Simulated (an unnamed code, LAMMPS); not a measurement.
# A ladder of settings on liquid Na(Br,F) at 1100 K (72 atoms), part 4 of 4

Aim: see how far forces, energy, pressure and gap of liquid Na(Br,F) at 1100 K (72 atoms) move when the settings change, and what each change costs. A setting counts as converged where the r.m.s. difference of forces stays under 1 % of the r.m.s. force.

unnamed code; Kohn-Sham DFT, PBE, PAW (set soft_2), plane waves.

The cell: 36 Na, 18 Br and 18 F. The starting topology of bonds comes from the classical model. The ion parameters were fitted for water, not for melts. Only the Γ point is sampled in the main run, in a cell whose shortest periodic width is 12 Å.

So far. Step 11 (Cutoff 500 eV): Forces differ from the reference by 0.16 meV/Å r.m.s., 0.050 % of their size, well within a tolerance of 1 %; the energy by -1.5 meV/atom. Step 12 (A run with a doubtful setting): The fault in the input: a lattice far too small (crystal.lattice = [[8.73586, 0.0, 0.0], [0.0, 8.73586, 0.0], [0.0, 0.0, 8.73586]]). The fix is to restore the lattice.

**14. What the reference run shows**

The comparisons rest on this run, so its electronic structure is set out here.

Neighbours are counted within 3.80 Å (Na-Br), 2.97 Å (Na-F).

Length of the force by element and coordination:

| element | coordination | atoms | mean length of the force (eV/Å) | spread | least | most |
| --- | --- | --- | --- | --- | --- | --- |
| Br | all | 18 | 0.483 | 0.267 | 0.151 | 1.14 |
| Br | 4 | 1 | 0.202 | 0 | 0.202 | 0.202 |
| Br | 5 | 9 | 0.385 | 0.150 | 0.151 | 0.639 |
| Br | 6 | 7 | 0.638 | 0.325 | 0.260 | 1.14 |
| Br | 7 | 1 | 0.566 | 0 | 0.566 | 0.566 |
| F | all | 18 | 0.460 | 0.188 | 0.0906 | 0.936 |
| F | 3 | 2 | 0.426 | 0.0188 | 0.408 | 0.445 |
| F | 4 | 12 | 0.475 | 0.226 | 0.0906 | 0.936 |
| F | 5 | 4 | 0.430 | 0.0549 | 0.37 | 0.511 |
| Na | all | 36 | 0.538 | 0.230 | 0.0894 | 1.14 |
| Na | 3 | 1 | 0.729 | 0 | 0.729 | 0.729 |
| Na | 4 | 11 | 0.474 | 0.182 | 0.275 | 0.854 |
| Na | 5 | 19 | 0.538 | 0.230 | 0.0894 | 0.971 |
| Na | 6 | 5 | 0.644 | 0.279 | 0.362 | 1.14 |

Löwdin charges by element and coordination (they lack the spilled electrons, 0.024 e an atom on average):

| element | coordination | atoms | mean charge (e) | spread | least | most |
| --- | --- | --- | --- | --- | --- | --- |
| Br | all | 18 | -0.618 | 0.0116 | -0.640 | -0.599 |
| Br | 4 | 1 | -0.640 | 0 | -0.640 | -0.640 |
| Br | 5 | 9 | -0.618 | 0.0104 | -0.633 | -0.599 |
| Br | 6 | 7 | -0.616 | 0.0104 | -0.631 | -0.599 |
| Br | 7 | 1 | -0.605 | 0 | -0.605 | -0.605 |
| F | all | 18 | -0.767 | 0.0045 | -0.776 | -0.758 |
| F | 3 | 2 | -0.775 | 8.0e-4 | -0.776 | -0.774 |
| F | 4 | 12 | -0.766 | 0.0039 | -0.772 | -0.758 |
| F | 5 | 4 | -0.764 | 0.0017 | -0.766 | -0.763 |
| Na | all | 36 | 0.741 | 0.0254 | 0.683 | 0.788 |
| Na | 3 | 1 | 0.733 | 0 | 0.733 | 0.733 |
| Na | 4 | 11 | 0.733 | 0.0287 | 0.683 | 0.788 |
| Na | 5 | 19 | 0.745 | 0.0215 | 0.704 | 0.787 |
| Na | 6 | 5 | 0.743 | 0.0291 | 0.711 | 0.788 |

Bader charges by element and coordination:

| element | coordination | atoms | mean Bader charge (e) | spread | least | most |
| --- | --- | --- | --- | --- | --- | --- |
| Br | all | 18 | -0.858 | 0.0095 | -0.879 | -0.836 |
| Br | 4 | 1 | -0.872 | 0 | -0.872 | -0.872 |
| Br | 5 | 9 | -0.858 | 0.0115 | -0.879 | -0.836 |
| Br | 6 | 7 | -0.856 | 0.005 | -0.865 | -0.850 |
| Br | 7 | 1 | -0.854 | 0 | -0.854 | -0.854 |
| F | all | 18 | -0.904 | 0.0049 | -0.914 | -0.896 |
| F | 3 | 2 | -0.908 | 9.0e-4 | -0.908 | -0.907 |
| F | 4 | 12 | -0.904 | 0.005 | -0.914 | -0.899 |
| F | 5 | 4 | -0.901 | 0.0046 | -0.908 | -0.896 |
| Na | all | 36 | 0.881 | 0.0111 | 0.856 | 0.901 |
| Na | 3 | 1 | 0.863 | 0 | 0.863 | 0.863 |
| Na | 4 | 11 | 0.876 | 0.0123 | 0.856 | 0.901 |
| Na | 5 | 19 | 0.885 | 0.0092 | 0.869 | 0.900 |
| Na | 6 | 5 | 0.881 | 0.0074 | 0.872 | 0.891 |

Density of states as counts of states in windows of 1 eV (from the Fermi level), total and the larger projections:

| from (eV) | to (eV) | total | Br p | F p | Na s | Br s |
| --- | --- | --- | --- | --- | --- | --- |
| -18 | -16 | 0.0 | 0.0 | 0.0 | 0.0 | 0.0 |
| -16 | -15 | 0.5 | 0.0 | 0.0 | 0.0 | 0.5 |
| -15 | -14 | 26.9 | 0.0 | 0.0 | 1.7 | 25.1 |
| -14 | -13 | 8.6 | 0.0 | 0.0 | 0.4 | 8.1 |
| -13 | -5 | 0.0 | 0.0 | 0.0 | 0.0 | 0.0 |
| -5 | -4 | 3.8 | 0.2 | 3.4 | 0.2 | 0.0 |
| -4 | -3 | 77.8 | 25.5 | 47.6 | 3.7 | 0.1 |
| -3 | -2 | 109.4 | 58.7 | 47.6 | 2.0 | 0.1 |
| -2 | -1 | 25.0 | 18.5 | 6.1 | 0.2 | 0.0 |
| -1 | 1 | 0.0 | 0.0 | 0.0 | 0.0 | 0.0 |
| 1 | 2 | 2.0 | 0.0 | 0.0 | 1.6 | 0.2 |
| 2 | 3 | 5.3 | 0.4 | 0.2 | 4.0 | 0.3 |
| 3 | 4 | 16.4 | 1.0 | 0.4 | 11.4 | 0.6 |
| 4 | 5 | 27.1 | 1.3 | 0.6 | 16.9 | 0.5 |

Between -26 and -18 eV lie 252 more states.

The stored curve holds about 504 of the 576 electrons; the rest, give or take the few that broadening carries across the Fermi level, lie in deeper levels below its range.

The levels nearest the highest filled one (over half full), pooled over k-points and spins:

| level less the highest filled one (eV) | occupation |
| --- | --- |
| -0.317 | 2 |
| -0.243 | 2 |
| -0.217 | 2 |
| -0.199 | 2 |
| -0.156 | 2 |
| 0 | 2 |
| 3.01 | 0 |
| 4.14 | 0 |
| 4.36 | 0 |
| 4.45 | 0 |
| 4.53 | 0 |
| 4.71 | 0 |

Electrostatic potential energy in the ac plane at fractional y = 0.064, with atoms of Na and Br and F within 0.2 Å of it. With pseudopotentials it is smooth inside the atoms' cores, unlike the true potential.

Ten even steps from '0' (-59 eV) to '9' (6 eV), each cell a mean:
```
89999999999999999999998767999987447
99999999999999999999999999999998888
99999999999999999999999999999999999
99998899999989999999999999999999999
99987789999888999999999999997557999
99987899999999999999999999972001799
99999999999999999999999999971001799
99999999999999999999999999997447999
99999999999999999999999999999999999
99999999999999999999999999999999999
99999999998999999999999999999999999
75689999621379999999999999999999998
20168998300048999999999999999999998
42379999610279999999999999999999998
88899999988899999999999999999999999
99999999999999999999999999889998658
99999999999999999999999985237995225
99999999999999999999999983005898658
99999999999999999999999997668999999
99999888999998889999999999999999999
99997311589862268999999999999999999
99995000179851048999998767999999999
99997311589987689999995101699998778
89999888999999999999995101699986336
```
Columns run along a (12.5 Å; values clipped at the 3rd and 97th percentile), rows up along c (12.5 Å). Atoms in or near the plane, at fractional coordinates: Na at (0.04, 0.46), Na at (0.76, 0.27), Na at (0.40, 0.11), Br at (0.29, 0.47), Br at (0.19, 0.10), Br at (0.85, 0.74), F at (0.94, 0.30).

Valence density in the ac plane at fractional y = 0.064, with atoms of Na and Br and F within 0.2 Å of it. It is the smooth field of the valence electrons, not physical close to the nuclei.

Ten steps, logarithmic in the rise over the least value, from '0' (0 e/Å³) to '9' (15 e/Å³), each cell a mean:
```
00000011000000000000012333210004663
00000000000000000000001111100000110
00011110000000000000000000000000000
00123221000111100000000000001111100
01233332100111000000000000123443210
01233321000000000000000000234334320
00112211000000000000000000234334320
00000000000000000000100000123443210
00000000000000000000100000011221100
00000000000000000000000000000000000
00000001223211000000000000000000000
46520012344432100000000000000000001
89951013432442100000000000000000002
68740012444432100000000011000000002
12100001233321000000000000000001221
20000000011100000000000001110014664
31000000000000000000000016884126896
20000000000000000000000027995124664
00000010000000000000000003552001221
00011233210012210000000000000000000
00023444421158851000001111100000000
00124423431159962000012333210000000
00023444421024520000124444321001331
10011233210000000000124444321014774
```
Columns run along a (12.5 Å), rows up along c (12.5 Å). Atoms in or near the plane, at fractional coordinates: Na at (0.04, 0.46), Na at (0.76, 0.27), Na at (0.40, 0.11), Br at (0.29, 0.47), Br at (0.19, 0.10), Br at (0.85, 0.74), F at (0.94, 0.30).

Mean Löwdin charges: Br -0.62, F -0.77, Na +0.74 e (they miss 0.30 % of the electrons, so they add up to more than the cell's charge). Mean Bader charges: Br -0.86, F -0.90, Na +0.88 e. The largest share in the top eV of filled states is Br p (65 % of the projected weight), and in the lowest eV of empty states Na s (82 % of the projected weight).

**15. Structure statistics**

These statistics describe the geometry on which the runs were made.

Density 2.23 g/cm³, 27.00 Å³ an atom.

Pair distribution functions g(r), in bins of 0.2 Å:

| r (Å) | total | Na-Na | Na-Br | Na-F | Br-Br | Br-F | F-F |
| --- | --- | --- | --- | --- | --- | --- | --- |
| 2.10 | 0.13 | 0.00 | 0.00 | 0.52 | 0.00 | 0.00 | 0.00 |
| 2.30 | 1.56 | 0.00 | 0.00 | 6.26 | 0.00 | 0.00 | 0.00 |
| 2.50 | 1.52 | 0.00 | 0.37 | 5.67 | 0.00 | 0.00 | 0.00 |
| 2.70 | 1.02 | 0.00 | 1.94 | 2.12 | 0.00 | 0.00 | 0.00 |
| 2.90 | 1.17 | 0.00 | 4.11 | 0.15 | 0.00 | 0.00 | 1.69 |
| 3.10 | 0.98 | 1.23 | 2.08 | 0.61 | 0.00 | 0.00 | 0.00 |
| 3.30 | 1.11 | 1.20 | 1.85 | 0.31 | 0.00 | 0.64 | 3.06 |
| 3.50 | 1.13 | 1.63 | 1.27 | 0.49 | 0.00 | 1.55 | 1.52 |
| 3.70 | 0.90 | 1.12 | 0.71 | 0.35 | 0.36 | 1.91 | 1.45 |
| 3.90 | 1.22 | 1.88 | 0.55 | 0.39 | 0.95 | 2.99 | 1.26 |
| 4.10 | 1.07 | 1.85 | 0.35 | 0.14 | 2.00 | 1.87 | 1.98 |
| 4.30 | 0.84 | 1.04 | 0.38 | 0.45 | 1.03 | 1.83 | 1.29 |
| 4.50 | 0.78 | 1.07 | 0.71 | 0.35 | 1.91 | 0.81 | 0.46 |
| 4.70 | 0.98 | 0.59 | 0.81 | 0.92 | 2.64 | 1.41 | 0.85 |
| 4.90 | 0.97 | 1.29 | 0.45 | 0.94 | 2.38 | 0.71 | 0.99 |
| 5.10 | 0.90 | 0.78 | 0.60 | 1.28 | 1.29 | 1.00 | 0.56 |
| 5.30 | 0.94 | 0.68 | 0.89 | 1.37 | 0.68 | 1.20 | 0.17 |
| 5.50 | 1.15 | 0.99 | 1.34 | 1.73 | 0.32 | 0.78 | 0.31 |
| 5.70 | 1.15 | 1.25 | 1.43 | 1.40 | 0.44 | 0.52 | 0.59 |
| 5.90 | 1.06 | 0.96 | 1.41 | 1.20 | 0.82 | 0.62 | 0.56 |
| 6.10 | 1.09 | 0.80 | 1.41 | 1.15 | 0.90 | 1.16 | 0.89 |

Bonds by pair of elements; cutoffs follow the first minimum of g(r), held within bounds set by covalent radii, and pairs that aren't listed don't count as bonded:

| pair A-B | cutoff (Å) | bonds | mean length (Å) | spread (Å) | shortest (Å) | B about A | A about B |
| --- | --- | --- | --- | --- | --- | --- | --- |
| Na-Br | 3.8 | 98 | 3.12 | 0.305 | 2.54 | 2.72 | 5.44 |
| Na-F | 2.97 | 74 | 2.46 | 0.163 | 2.14 | 2.06 | 4.11 |

How many atoms have how many bonded neighbours:

| element | mean | 3 | 4 | 5 | 6 | 7 |
| --- | --- | --- | --- | --- | --- | --- |
| Br | 5.44 | 0 | 1 | 9 | 7 | 1 |
| F | 4.11 | 2 | 12 | 4 | 0 | 0 |
| Na | 4.78 | 1 | 11 | 19 | 5 | 0 |

First main peaks of g(r), for some of the pairs, lie near 2.9 Å (Na-Br), 2.4 Å (Na-F) and 3.9 Å (Br-F). With the cutoffs above, 50 % of Br atoms have 5, 67 % of F atoms have 4 and 53 % of Na atoms have 5 bonded neighbours.

A closer look about Na11, which has 6 bonded neighbours where the commonest count for Na is 5: 12 atoms, nearest first, numbered in the order of the input, with positions taken from that point.

| atom | x | y | z | distance (Å) | bonds | Löwdin charge (e) | Fx | Fy | Fz (eV/Å) |
| --- | --- | --- | --- | --- | --- | --- | --- | --- | --- |
| Na11 | 0.00 | 0.00 | 0.00 | 0.00 | 6 | 0.75 | 0.41 | -0.15 | -0.04 |
| F65 | 1.29 | -1.96 | -0.83 | 2.49 | 4 | -0.76 | 0.03 | -0.30 | -0.42 |
| F58 | 1.00 | 1.49 | 1.75 | 2.51 | 5 | -0.76 | -0.11 | 0.39 | -0.31 |
| F67 | -1.83 | 1.79 | 0.14 | 2.56 | 5 | -0.76 | 0.22 | 0.03 | 0.29 |
| Br50 | -0.79 | -1.31 | 2.30 | 2.76 | 6 | -0.62 | -0.37 | 0.00 | 0.47 |
| F69 | -2.14 | -0.50 | -1.70 | 2.77 | 4 | -0.76 | -0.20 | 0.06 | -0.18 |
| Na17 | -3.32 | 0.26 | 0.20 | 3.34 | 5 | 0.74 | 0.32 | -0.16 | -0.30 |
| Na27 | -0.04 | 3.31 | 0.47 | 3.34 | 6 | 0.75 | -0.26 | -0.44 | 0.07 |
| Br38 | 1.37 | 1.99 | -2.35 | 3.37 | 7 | -0.60 | 0.29 | -0.26 | 0.41 |
| Na31 | -1.50 | 1.86 | -2.42 | 3.40 | 5 | 0.78 | 0.03 | 0.04 | -0.07 |
| F70 | 3.36 | 0.03 | 0.81 | 3.46 | 4 | -0.76 | 0.92 | -0.16 | 0.05 |
| Na23 | -1.68 | 1.70 | 2.64 | 3.56 | 5 | 0.74 | 0.83 | 0.18 | -0.47 |

The column of bonds counts only the pairs Na-Br within 3.80 Å, Na-F within 2.97 Å; other neighbours, such as metal atoms beside each other in a compound, aren't counted, and periodic images can show an atom twice.

**16. What came out**

```yaml
free_energy_per_atom: -1642.3311 eV/atom
pressure: -1.655 GPa
r_m_s_force_component: 0.321 eV/Å
spacing_of_highest_filled_and_lowest_empty_level: 3.012 eV
wall_time_of_the_10_dft_runs: 14 min
```

In words: Tightening the reference moves its forces by 0.050 % with a cutoff of 500 eV and 0.31 % with the k-mesh 2×2×2, within the tolerance. Of the other numerical variants, support functions low (0.18 %) and cutoff 350 eV (0.33 %) stay within 1 % of the reference. Dispersion D4 (1.2 %) is in doubt, since the dispersion model switches parameters near this geometry. Among the changes of functional, dispersion, potentials or spin set against this reference that can be judged, functional LDA moves the forces most, by 71 meV/Å r.m.s. (22 %). Left aside here: dispersion D4 (3.8 meV/Å). At 72 atoms the run with support functions low takes roughly 1.4 times the time of plane waves (whose run also made extra analyses, so the like-for-like ratio is larger), in 14 SCF cycles against 9. Differences between support functions and plane waves include what basis error the plane-wave run still has. The gap changes by +1.16 eV with HSE06.

The highest filled and lowest empty levels differ by 3.01 eV (at Γ alone); a semilocal functional tends to put such gaps too low. In a disordered cell it changes from sample to sample and from frame to frame. With the cutoffs above, 50 % of Br atoms have 5, 67 % of F atoms have 4 and 53 % of Na atoms have 5 bonded neighbours.

**Limits.** The force components of 0.32 eV/Å r.m.s. reflect the temperature of the frame as well as the gap between the generating potential and DFT. The pressure of -1.7 GPa is that of one thermal frame, in which the classical model's bond lengths enter as well as the volume, without the kinetic term.

Wall times in the study that this comes from, which may hold more runs than are used here (Na2BrF, 72 atoms), on shared hosts:

| program | run | level | k-mesh | cutoff | hardware | wall time |
| --- | --- | --- | --- | --- | --- | --- |
| unnamed code | SCF and DOS | PBE | 1×1×1 | 420 eV | 8 threads of AMD EPYC 7R13 (Zen 3) | 100 s |
| unnamed code | SCF and DOS | LDA | 1×1×1 | 420 eV | 8 threads of AMD EPYC 7R13 (Zen 3) | 18 s |
| unnamed code | SCF and DOS | HSE06 | 1×1×1 | 420 eV | 8 threads of AMD EPYC 7R13 (Zen 3) | 4.6 min |
| unnamed code | SCF and DOS | PBE+D4 | 1×1×1 | 420 eV | 8 threads of AMD EPYC 7R13 (Zen 3) | 17 s |
| unnamed code | SCF and DOS | PBE | 2×2×2 | 420 eV | 8 threads of AMD EPYC 7R13 (Zen 3) | 2.4 min |
| unnamed code | SCF and DOS | PBE | 1×1×1 | 350 eV | 8 threads of AMD EPYC 7R13 (Zen 3) | 13 s |
| unnamed code | SCF and DOS | PBE, low-accuracy support functions | 1×1×1 | 420 eV | 8 threads of AMD EPYC 7R13 (Zen 3) | 2.3 min |
| unnamed code | SCF and DOS | PBE | 1×1×1 | 1320 eV | 8 threads of AMD EPYC 7R13 (Zen 3) | 2 min |
| unnamed code | SCF and DOS | PBE | 1×1×1 | 500 eV | 8 threads of AMD EPYC 7R13 (Zen 3) | 21 s |
| unnamed code | SCF (altered settings) | PBE | 1×1×1 | 420 eV | 8 threads of AMD EPYC 7R13 (Zen 3) | 4.4 s |

[Logs are printed without paths, hosts, clocks, repeated set-up lines and the standing remarks that a program may print on its own settings, such as how far it seeks lower states.]

[Hosts, paths, dates, database ids (printed as entryN), source tags and the programs' standing remarks are cut or masked in the printed files.]
